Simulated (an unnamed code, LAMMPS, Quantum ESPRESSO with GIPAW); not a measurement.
# Si7Mg3Li6O20: predicting 29Si and 25Mg parameters site by site

The model is a silicate glass of 36 atoms, Si7Mg3Li6O20, relaxed by DFT.

```
atom  surroundings    further  mean bond (Å)  bridge angle (°)
 Si1            Q3  next 3 Si          1.635               135
 Si2            Q3  next 3 Si          1.630               140
 Si3            Q3  next 3 Si          1.636               142
 Si4            Q2  next 2 Si          1.645               130
 Si5            Q1  next 1 Si          1.644               141
 Si6            Q2  next 2 Si          1.646               134
 Si7            Q2  next 2 Si          1.641               127
 Mg8         Mg[4]          -          1.966                 -
 Mg9         Mg[5]          -          2.051                 -
Mg10         Mg[5]          -          2.075                 -
```

Estimate the calculated NMR parameters of the sites listed (PBEsol; shieldings by GIPAW, field gradients by a separate PAW run).

σ_iso holds no macroscopic shape term. C_Q is for 25Mg.

```
atom  σ_iso (ppm)  span (ppm)  C_Q (MHz)   η_Q
 Si1        404.7        73.7          -     -
 Si2        410.2        71.4          -     -
 Si3        414.9        94.7          -     -
 Si4        393.9       144.1          -     -
 Si5        397.4        84.8          -     -
 Si6        400.6       108.0          -     -
 Si7        396.4        99.5          -     -
 Mg8        534.1        63.9     -12.78  0.67
 Mg9        538.1        19.6     -10.37  0.99
Mg10        535.6        47.6      10.86  0.94
```

The mean 29Si shift (read from the shieldings) doesn't fall clearly at every step from Q1 to Q3 here (+0.4 and -13.0 ppm per bridge), as the usual order would have it; the classes hold few atoms. A cell this small, quenched at 20 K/ps, samples local units but gives no reliable shares of them. Strain and the lack of motion tend to raise the couplings of tetrahedral and modifier sites above measured ones. The k mesh (2×2×2, shifted) is coarse and was not converged for this cell.

Wall times in the study that this comes from, which may hold more runs than are used here (PBEsol, Li6Mg3Si7O20, 36 atoms, k-mesh 2×2×2), on shared hosts:

| program | run | cutoff | hardware | wall time |
| --- | --- | --- | --- | --- |
| unnamed code | SCF and fields at the nuclei | 420 eV | 4 threads of AMD EPYC 9R45 (Zen 5) | 5.7 s |

Each time is that of one step. Some steps read the files of earlier runs, which need not all be listed here.

[Logs are printed without paths, hosts, clocks, repeated set-up lines and the standing remarks that a program may print on its own settings, such as how far it seeks lower states.]

[Hosts, paths, dates, database ids (printed as entryN), source tags and the programs' standing remarks are cut or masked in the printed files.]

[Where a shifted k mesh is named, it is that of the shielding runs; field gradients and relaxations by the unnamed code can have run on the unshifted mesh.]

[This study's Quantum ESPRESSO runs used a patched development version (8.0dev).]
